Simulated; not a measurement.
## 1T-MgBrI monolayer: dipole of the cell against applied field, fitted and tested on a withheld row

System: 1T-MgBrI monolayer, 1 I, 1 Mg and 1 Br in the cell. Cell as run: a = 3.993, b = 3.993, c = 21.188 Å, angles 90.0, 90.0, 120.0°, 3 atoms. From the study “1T-MgBrI monolayer in a perpendicular field”.

Method: plane-wave DFT, PBE-D3(BJ), built-in PAW; response to a field along the normal, atoms held. The program's warnings: xc potential rough in thin density. Semilocal functionals give gaps that are too small, and excitons are not included. The field series itself is without spin-orbit coupling.

The table, with one value held back:

| applied field (V/Å) | dipole of the cell (e·Å) |
| --- | --- |
| -0.2 | -0.0778 |
| -0.1 | -0.0412 |
| 0 | ? |
| 0.1 | 0.0322 |
| 0.2 | 0.0689 |
| 0.35 | 0.1241 |

**Question.** What dipole of the cell should the row at applied field = 0 V/Å hold? Fit a suitable law to the other rows.

**Law.** In a weak field the induced dipole is proportional to the field, so the points should lie on a straight line whose intercept is the permanent dipole. In symbols, p = c0 + c1 F, with dipole of the cell in e·Å.

**Fit.** Least squares on 5 rows: the means are 0.07 for F and 0.02124 for the value; the sums about the means are Sxx = 0.198 and Sxy = 0.072681. So c1 = Sxy/Sxx = 0.367076 and c0 = 0.02124 − c1 × 0.07 = -0.0044553.

| applied field (V/Å) | computed | fit | computed − fit |
| --- | --- | --- | --- |
| -0.2 | -0.0778 | -0.07787 | 0.00007 |
| -0.1 | -0.0412 | -0.04116 | -0.00004 |
| 0.1 | 0.0322 | 0.03225 | -0.00005 |
| 0.2 | 0.0689 | 0.06896 | -0.00006 |
| 0.35 | 0.1241 | 0.12402 | 0.00008 |

The slope, 0.367 e Å²/V, is the response of the cell; times 14.40 eV Å it is a polarisability volume α of 5.29 Å³. Over the cell's area of 13.81 Å², 4πα/A = 4.81 Å, which in a slab model is d (1 − 1/ε).

**Prediction.** At applied field = 0 V/Å the law predicts -0.00446 e·Å. The computed value is -0.0045 e·Å, within one unit of its last digit of the prediction. The row lies between fitted rows, so this is an interpolation. The miss is of the size of the rounding of the printed values.

Measured cost of this study's runs, whether or not they are used above (PBE-D3(BJ), MgIBr, 3 atoms, k-mesh 12×12×1, cutoff 420 eV), all on 2 threads of Arm Neoverse N1, shared host:

| run | runs | wall time |
| --- | --- | --- |
| SCF, bands and DOS | 2 | 35 s each |
| SCF and bands | 4 | 21 to 22 s each |

[Hosts, paths, dates, database ids (printed as entryN), source tags and the programs' standing remarks are cut or masked in the printed files.]

[Maps of the electrostatic potential energy from the program leave out the sawtooth potential of an applied field or a dipole correction, so their vacuum need not be flat; planar profiles and work functions include it.]
